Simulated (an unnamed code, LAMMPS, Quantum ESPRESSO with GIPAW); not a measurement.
# Melt-quench, DFT and GIPAW on a model borate glass, part 3 of 3

LAMMPS, the unnamed code and Quantum ESPRESSO with GIPAW; PBE.

So far. Step 3 (Field gradients): The largest coupling is 16.8 MHz, on Mg15 (Mg[5]).

## (5) Shieldings

Level of this step: DFT, PBE, plane-wave PAW (pslibrary 1.0.0 recipes), scalar-relativistic, GIPAW shieldings (Quantum ESPRESSO with GIPAW).

Linear response to a magnetic field of long wavelength gives the induced current, and from it the shielding tensor of every atom at once.

The input, nmr.in:

```
&inputgipaw
  job = 'nmr'
  prefix = 'x'
  tmp_dir = './tmp/'
  restart_mode = 'from_scratch'
  verbosity = 'low'
  q_gipaw = 0.01
  spline_ps = .true.
  conv_threshold = 1.0d-12
  use_nmr_macroscopic_shape = .false.
  pawproj(1) = .true.
  pawproj(2) = .true.
  pawproj(3) = .true.
/
```

Launch:

```sh
$ mpirun -np 4 gipaw.x -in nmr.in > nmr.out
```

The log of the run:

```text
[banner, memory and clock lines left out]
[a note of our patched build left out]

     Parallelizing q-star over 1 images

     IMPORTANT: XC functional enforced from input :
     Exchange-correlation= PBE
                           (   1   4   3   4   0   0   0)
     Any further DFT definition will be discarded
     Please, verify this is what you really want

     Check: negative core charge=   -0.000008

     negative rho (up, down):  4.835E-04 0.000E+00
[...]
alpha_pv=    146.8729 eV

     spline_ps is .false., expect some extrapolation errors

     q-space interpolation up to    72.00 Rydberg

     GIPAW job: nmr
     NMR macroscopic correction: no
[...]
Computing the magnetic susceptibility     isolve=0    ethr=  0.1000E-11
     Starting from scratch
     k-point #    1 of     1      pool #  1

     End of magnetic susceptibility calculation

     f-sum rule (1st term):
          -204.4107          0.0450          0.1315
             0.0447       -204.3442          0.0861
             0.1351          0.0866       -204.4030

     f-sum rule (2nd term):
            -4.5540          0.0095         -0.0134
             0.0105         -4.5581         -0.0021
            -0.0138         -0.0005         -4.5766

     f-sum rule (should be  -208.9151):
          -208.9647          0.0544          0.1181
             0.0552       -208.9023          0.0840
             0.1214          0.0860       -208.9796

[... susceptibilities left out ...]
     Contributions to the NMR chemical shifts: -------------------------------

     Macroscopic shape contribution in ppm:                    0.00
             0.0000          0.0000          0.0000
             0.0000          0.0000          0.0000
             0.0000          0.0000          0.0000

     Core contribution in ppm:

     Atom  1  B   pos: (  0.201760  0.135990  0.409937)  core sigma:         165.26
     Atom  2  B   pos: (  0.573122  0.515660  0.146150)  core sigma:         165.26
     Atom  3  B   pos: (  0.533364  0.193717  0.288580)  core sigma:         165.26
     Atom  4  B   pos: (  0.933984  0.965468  0.134044)  core sigma:         165.26
     Atom  5  B   pos: (  0.195894  0.721317  0.771743)  core sigma:         165.26
[...]
Atom 14  B   pos: (  0.595207  1.081071  1.002432)  core sigma:         165.26
     Atom 15  Mg  pos: (  0.596950  0.544925  0.698982)  core sigma:         412.82
     Atom 16  Mg  pos: (  0.945665  0.599335  0.258209)  core sigma:         412.82
     Atom 17  Mg  pos: (  0.287475  0.450445  0.480543)  core sigma:         412.82
     Atom 18  Mg  pos: (  0.869872  0.293686  0.464556)  core sigma:         412.82
     Atom 19  O   pos: (  0.212656  0.651283  0.936884)  core sigma:         271.07
     Atom 20  O   pos: (  0.098286  0.247398  0.497914)  core sigma:         271.07
     Atom 21  O   pos: (  0.301321  0.853211  0.716050)  core sigma:         271.07
     Atom 22  O   pos: (  1.052883  0.079526  1.063454)  core sigma:         271.07
     Atom 23  O   pos: (  0.432605  0.542396  0.028639)  core sigma:         271.07
[...]
Atom 43  O   pos: (  0.704286  0.639679  0.141393)  core sigma:         271.07

     Bare contribution in ppm:

     Atom  1  B   pos: (  0.201760  0.135990  0.409937)  bare sigma:         -54.06
[...]
Atom  2  B   pos: (  0.573122  0.515660  0.146150)  bare sigma:         -54.83
[...]
Atom  3  B   pos: (  0.533364  0.193717  0.288580)  bare sigma:         -44.69
[...]
Atom  4  B   pos: (  0.933984  0.965468  0.134044)  bare sigma:         -52.02
[...]
Atom  5  B   pos: (  0.195894  0.721317  0.771743)  bare sigma:         -55.88
[...]
Atom 14  B   pos: (  0.595207  1.081071  1.002432)  bare sigma:         -50.72
[...]
Atom 19  O   pos: (  0.212656  0.651283  0.936884)  Total sigma:         146.87
[...]
O      19    anisotropy:    -84.04    eta:    0.8695
[...]
Atom 20  O   pos: (  0.098286  0.247398  0.497914)  Total sigma:         161.61
[...]
O      20    anisotropy:   -155.51    eta:    0.6979
[...]
Atom 21  O   pos: (  0.301321  0.853211  0.716050)  Total sigma:         127.14
[...]
O      21    anisotropy:    126.05    eta:    0.5821
[...]
Atom 22  O   pos: (  1.052883  0.079526  1.063454)  Total sigma:         147.08
[...]
O      22    anisotropy:    -78.00    eta:    0.5696
[...]
Atom 23  O   pos: (  0.432605  0.542396  0.028639)  Total sigma:         161.64
[...]
O      23    anisotropy:    -94.99    eta:    0.7866
[...]
Atom 24  O   pos: (  0.947701  0.336540  0.226940)  Total sigma:         173.73
[...]
O      24    anisotropy:   -125.70    eta:    0.8212
[...]
Atom 25  O   pos: (  0.637630  0.911464  0.963655)  Total sigma:         174.66
[...]
O      25    anisotropy:    -86.60    eta:    0.7027
[...]
Atom 26  O   pos: (  0.357219  0.205822  0.355861)  Total sigma:         160.61
[...]
O      26    anisotropy:    -95.89    eta:    0.4427
[...]
Atom 27  O   pos: (  0.452544  0.661190  0.527442)  Total sigma:         155.46
[...]
O      27    anisotropy:   -131.90    eta:    0.9405
[...]
Atom 28  O   pos: (  0.855262  1.006092  0.560948)  Total sigma:         126.10
[...]
O      28    anisotropy:   -138.58    eta:    0.5380
[...]
Atom 29  O   pos: (  0.493552  0.098999  0.858452)  Total sigma:         145.12
[...]
O      29    anisotropy:    -68.80    eta:    0.9348
[...]
Atom 30  O   pos: (  0.661107  0.147375  0.436136)  Total sigma:         139.31
[...]
O      30    anisotropy:   -117.08    eta:    0.1871
[...]
Atom 31  O   pos: (  0.208366  0.566201  0.252368)  Total sigma:         159.07
[...]
O      31    anisotropy:   -151.05    eta:    0.7787
[...]
Atom 32  O   pos: (  0.949773  0.890061  0.970196)  Total sigma:         167.03
[...]
O      32    anisotropy:    101.22    eta:    0.7976
[...]
Atom 33  O   pos: (  0.538993  0.958557  0.551709)  Total sigma:         155.71
[...]
O      33    anisotropy:   -112.82    eta:    0.8349
[...]
Atom 34  O   pos: (  0.440917  0.350711  0.687471)  Total sigma:         166.83
[...]
O      34    anisotropy:   -118.47    eta:    0.7165
[...]
Atom 35  O   pos: (  0.092068  0.633427  0.647688)  Total sigma:         157.07
[...]
O      35    anisotropy:     78.66    eta:    0.9425
[...]
Atom 36  O   pos: (  0.846061  0.532825  0.555782)  Total sigma:         193.82
[...]
O      36    anisotropy:   -107.28    eta:    0.4354
[...]
Atom 37  O   pos: (  0.154954  1.041411  0.378230)  Total sigma:         136.94
[...]
O      37    anisotropy:    175.65    eta:    0.7355
[...]
Atom 38  O   pos: (  0.950157  0.879027  0.296696)  Total sigma:         148.05
[...]
O      38    anisotropy:   -105.14    eta:    0.3475
[...]
Atom 39  O   pos: (  0.256228  0.293091  0.922436)  Total sigma:         140.40
[...]
O      39    anisotropy:     85.32    eta:    0.9411
[...]
Atom 40  O   pos: (  0.565898  0.063339  0.160431)  Total sigma:         161.91
[...]
O      40    anisotropy:    -86.82    eta:    0.4257
[...]
Atom 41  O   pos: (  0.588584  0.375964  0.249634)  Total sigma:         135.97
[...]
O      41    anisotropy:   -114.82    eta:    0.8704
[...]
Atom 42  O   pos: (  0.785067  0.689314  0.802737)  Total sigma:         147.63
[...]
O      42    anisotropy:   -133.12    eta:    0.2962
[...]
Atom 43  O   pos: (  0.704286  0.639679  0.141393)  Total sigma:         148.14
[...]
O      43    anisotropy:    -99.35    eta:    0.7103
[...]
```

This build of gipaw.x prints that it isn't audited and that its numbers are no references by themselves.

The f-sum rule, a check on cutoff and mesh, is missed by at most 0.065 electrons on its diagonal, or 0.002 an atom. Its off-diagonal terms don't vanish on a single k-point.

## (6) Sites, surroundings and shifts

A spectrum shows classes of sites and no single atoms, so each atom is labelled by its neighbours.

Shifts follow from reference lines fitted to measured solids with this functional and these files. 11B: δ = (94.1 − σ) / 0.982, zero at BF3·OEt2, fitted to 4 measured sites in BN, Ca(BH4)2, CaB2Si2O8 and Na2Al2B2O7, with a scatter of 0.19 ppm (standard error over the points kept); 17O: δ = (263.5 − σ) / 1.182, zero at liquid water, fitted to 7 measured sites in Al2O3, Li2SO4·H2O, MgO, Na2Si2O5 and SiO2, with a scatter of 5.0 ppm (standard error over the points kept). Those crystals were relaxed in atoms and cell by the unnamed code on the PAW set used for this model (soft_1). The σ that goes into the lines is σ_iso plus the shape term of a spherical sample, 7.8 ppm here. No line is used for 25Mg: fewer than four measured compounds were at hand. NaBH4 (an ordered model of a disordered phase, 8 ppm off the line) was left out of the boron fit. Of the shifts, some of 17O (fitted from -8 to 109 ppm) lie beyond the fitted range, where the error can exceed the scatter.

The shieldings hold no macroscopic shape term. Neighbours count within bond cut-offs, each next neighbour once, also across a shared edge; Qn counts bridges to any network cation, and angles are those at anions between two network cations; modifiers count anions within a fixed reach (Li 2.6, Na and Ca 3.0, Sr 3.2, Ba 3.4, K 3.45 Å to O), and bonds to H stay out of an anion's mean; (×n) marks like atoms. Qn is a tetrahedron with n bridging anions; a number in brackets is a coordination number. C_Q is for 11B, 17O and 25Mg.

```csv
atom,surroundings,further,mean bond (Å),bridge angle (°),σ_iso (ppm),span (ppm),δ_iso (ppm),C_Q (MHz),η_Q
B1,B[3],next 2 B,1.380,141,72.3,33.6,14.3,2.28,0.50
B2,B[3],next 3 B,1.386,130,71.5,24.9,15.1,2.41,0.35
B3,B[4],next 4 B,1.481,142,89.8,10.6,-3.6,-0.47,0.70
B4,B[3],next 3 B,1.373,136,75.9,27.7,10.6,2.25,0.42
B5,B[3],next 3 B,1.391,132,70.9,24.2,15.7,2.86,0.23
B6,B[3],next 2 B,1.367,156,77.6,35.6,8.8,2.17,0.57
B7,B[3],next 2 B,1.388,131,72.7,52.3,13.8,2.08,0.70
B8,B[3],next 3 B,1.385,125,69.8,26.6,16.8,2.69,0.21
B9,B[3],next 2 B,1.374,142,73.9,36.5,12.7,2.32,0.36
B10,B[3],next 3 B,1.377,137,75.6,22.7,10.9,2.36,0.26
B11,B[4],next 4 B,1.485,130,88.6,16.5,-2.3,-0.65,0.84
B12,B[3],next 2 B,1.373,147,74.2,29.1,12.3,2.49,0.39
B13,B[3],next 2 B,1.381,135,71.7,16.2,14.9,2.28,0.36
B14,B[3],next 3 B,1.373,144,78.1,11.5,8.3,2.21,0.21
Mg15,Mg[5],-,2.096,-,539.7,65.9,-,-16.84,0.79
Mg16,Mg[6],-,2.176,-,567.4,30.7,-,13.38,0.40
Mg17,Mg[6],-,2.172,-,568.7,35.8,-,12.73,0.12
Mg18,Mg[4],-,1.966,-,534.1,32.9,-,-10.60,0.42
O19,bridging B-O-B,near 1 Mg,1.408,141,146.9,-,92.1,-6.75,0.43
O20,non-bridging B-O,near 2 Mg,1.352,-,161.6,-,79.6,2.98,0.98
O21,bridging B-O-B,-,1.385,121,127.1,-,108.8,-6.09,0.52
O22,bridging B-O-B,-,1.359,165,147.1,-,91.9,-7.17,0.31
O23,bridging B-O-B,near 1 Mg,1.412,121,161.6,-,79.6,-5.91,0.89
O24,non-bridging B-O,near 2 Mg,1.351,-,173.7,-,69.4,4.68,0.93
O25,bridging B-O-B,-,1.399,139,174.7,-,68.6,-7.53,0.45
O26,bridging B-O-B,near 1 Mg,1.415,153,160.6,-,80.5,-6.97,0.17
O27,non-bridging B-O,near 2 Mg,1.348,-,155.5,-,84.8,4.78,0.53
O28,bridging B-O-B,-,1.396,127,126.1,-,109.7,-6.50,0.49
O29,bridging B-O-B,-,1.376,147,145.1,-,93.6,-6.83,0.27
O30,bridging B-O-B,near 1 Mg,1.462,122,139.3,-,98.5,-5.13,0.98
O31,non-bridging B-O,near 2 Mg,1.338,-,159.1,-,81.8,-3.59,0.46
O32,bridging B-O-B,-,1.406,126,167.0,-,75.0,-6.15,1.00
O33,bridging B-O-B,-,1.354,162,155.7,-,84.6,-7.44,0.48
O34,non-bridging B-O,near 2 Mg,1.359,-,166.8,-,75.2,4.82,0.60
O35,bridging B-O-B,near 1 Mg,1.401,136,157.1,-,83.5,-6.32,0.54
O36,non-bridging B-O,near 3 Mg,1.378,-,193.8,-,52.4,4.23,0.78
O37,bridging B-O-B,-,1.387,130,136.9,-,100.5,-6.29,0.83
O38,bridging B-O-B,near 1 Mg,1.421,118,148.1,-,91.1,5.60,0.93
O39,bridging B-O-B,-,1.375,147,140.4,-,97.6,-6.73,0.44
O40,bridging B-O-B,-,1.397,146,161.9,-,79.4,-7.26,0.34
O41,bridging B-O-B,-,1.420,148,136.0,-,101.3,-6.88,0.52
O42,bridging B-O-B,near 1 Mg,1.450,135,147.6,-,91.4,-5.62,0.32
O43,bridging B-O-B,near 1 Mg,1.470,120,148.1,-,91.0,-4.99,0.58
```

Gathered by surroundings (P_Q = |C_Q| (1 + η²/3)^½):

```csv
nucleus,surroundings,atoms,scale,mean (ppm),range (ppm),mean P_Q (MHz)
11B,B[3],12,δ_iso,12.8,8.3 to 16.8,2.43
11B,B[4],2,δ_iso,-3.0,-3.6 to -2.3,0.61
17O,bridging B-O-B,19,δ_iso,90.4,68.6 to 109.7,6.78
17O,non-bridging B-O,6,δ_iso,73.9,52.4 to 84.8,4.53
25Mg,Mg[4],1,σ_iso,534.1,-,10.91
25Mg,Mg[5],1,σ_iso,539.7,-,18.50
25Mg,Mg[6],2,σ_iso,568.1,567.4 to 568.7,13.25
```

Simulated spectrum: 11B fast MAS, 11.7 T (159.9 MHz), central transition to second order, lines broadened by 1.2 ppm; rigid lattice, with dipolar and J couplings and satellite transitions left out.

| δ (ppm) | intensity |
| --- | --- |
| 20.9 | 0.00 |
| 20.0 | 0.00 |
| 19.1 | 0.00 |
| 18.2 | 0.00 |
| 17.3 | 0.00 |
| 16.4 | 0.01 |
| 15.6 | 0.03 |
| 14.7 | 0.10 |
| 13.8 | 0.27 |
| 12.9 | 0.41 |
| 12.0 | 0.51 |
| 11.1 | 0.63 |
| 10.2 | 0.69 |
| 9.4 | 0.81 |
| 8.5 | 0.90 |
| 7.6 | 1.00 |
| 7.4 | 1.00 |
| 6.7 | 0.96 |
| 5.8 | 0.88 |
| 4.9 | 0.81 |
| 4.1 | 0.73 |
| 3.2 | 0.63 |
| 2.3 | 0.50 |
| 1.4 | 0.37 |
| 0.5 | 0.23 |
| -0.4 | 0.14 |
| -1.3 | 0.12 |
| -2.1 | 0.33 |
| -3.0 | 0.68 |
| -3.6 | 0.72 |
| -3.9 | 0.67 |
| -4.8 | 0.15 |
| -5.7 | 0.02 |
| -6.6 | 0.01 |
| -7.4 | 0.01 |
| -8.3 | 0.00 |
| -9.2 | 0.00 |
| -10.0 | 0.00 |

Well-separated maxima, weaker and overlapping ones left out (ppm: height): 7.4: 1.00, -3.6: 0.72.

Simulated spectrum: 17O fast MAS, 16.4 T (94.7 MHz), central transition to second order, lines broadened by 4 ppm; rigid lattice, with dipolar and J couplings and satellite transitions left out.

δ (ppm), intensity and a bar:
```
    128.5       0.00 
    123.3       0.00 
    118.2       0.00 
    113.1       0.00 
    107.9       0.01 
    102.8       0.05 #
     97.7       0.10 ###
     92.5       0.16 #####
     87.4       0.30 #########
     82.2       0.44 #############
     77.1       0.75 #######################
     72.0       0.99 ##############################
     71.1       1.00 ##############################
     66.8       0.85 ##########################
     61.7       0.79 ########################
     56.6       0.67 ####################
     51.4       0.61 ##################
     46.3       0.56 #################
     41.2       0.46 ##############
     36.0       0.41 ############
     30.9       0.28 ########
     25.7       0.17 #####
     20.6       0.12 ####
     15.5       0.10 ###
     10.3       0.05 ##
      5.2       0.04 #
      0.1       0.02 #
     -5.1       0.02 #
    -10.2       0.01 
    -15.3       0.00 
    -20.5       0.00 
    -25.6       0.00 
    -30.8       0.00 
    -35.9       0.00 
    -41.0       0.00 
    -46.2       0.00 
    -50.9       0.00
```

Well-separated maxima, weaker and overlapping ones left out (ppm: height): 71.1: 1.00.

## (7) Results

* non-bridging anions per network cation: 0.43
* share of four-coordinate boron: 2 of 14
* 11B, B with 3 neighbours: 12 atoms, mean δ_iso 12.8 ppm, mean P_Q 2.43 MHz
* 11B, B with 4 neighbours: 2 atoms, mean δ_iso -3.0 ppm, mean P_Q 0.61 MHz
* 17O, bridging B-O-B: 19 atoms, mean δ_iso 90.4 ppm, mean P_Q 6.78 MHz
* 17O, non-bridging B-O: 6 atoms, mean δ_iso 73.9 ppm, mean P_Q 4.53 MHz
* 25Mg, Mg with 4 neighbours: 1 atom, mean σ_iso 534.1 ppm, mean P_Q 10.91 MHz
* 25Mg, Mg with 5 neighbours: 1 atom, mean σ_iso 539.7 ppm, mean P_Q 18.50 MHz
* 25Mg, Mg with 6 neighbours: 2 atoms, mean σ_iso 568.1 ppm, mean P_Q 13.25 MHz

**Reading.** The 43 atoms fall into 7 classes of surroundings; 11B covers δ_iso -3.6 to 16.8 ppm over B[3] and B[4]. Higher coordination shields B: the mean shift drops by 16 ppm for each further neighbour. Planar BO3 has the far larger coupling (P_Q 2.4 against 0.6 MHz), which broadens its line and pulls it towards the narrow BO4 line, the more so the weaker the magnet. Non-bridging oxygens have smaller couplings than bridging ones (mean P_Q 4.5 against 6.8 MHz), as their bonds to the modifiers are more ionic. Over the 12 sites of class B[3], δ_iso falls with the mean bridging angle, by 0.25 ppm for each degree (correlation -0.76). The cell shrank by 7.6 % in volume. A cell this small, quenched at 20 K/ps, samples local units but gives no reliable shares of them. Strain and the lack of motion tend to raise the couplings of tetrahedral and modifier sites above measured ones. In tests on four oxide crystals this set-up gave field gradients 4 to 9 % above those of a second PAW code at oxygen, and 6 % below at Al in corundum. The response used a single k-point, (¼, ¼, ¼). In tests on three oxide cells of about 25 atoms that left errors of 1 to 3.5 ppm on Si and Al, under 1 ppm on B, Li and H and 5 to 12 ppm on O (r.m.s., against a shifted 2×2×2 mesh); other nuclei were not tested. Spans missed by up to 10 ppm on Si and Al and by tens of ppm on O, so none are given for anions.

[Banner, clock, file and message-heading lines were taken out of the pw.x and gipaw.x logs.]

[Logs are printed without paths, hosts, clocks, repeated set-up lines and the standing remarks that a program may print on its own settings, such as how far it seeks lower states.]

[Hosts, paths, dates, database ids (printed as entryN), source tags and the programs' standing remarks are cut or masked in the printed files.]

[Where a shifted k mesh is named, it is that of the shielding runs; field gradients and relaxations by the unnamed code can have run on the unshifted mesh.]

[This study's Quantum ESPRESSO runs used a patched development version (8.0dev).]
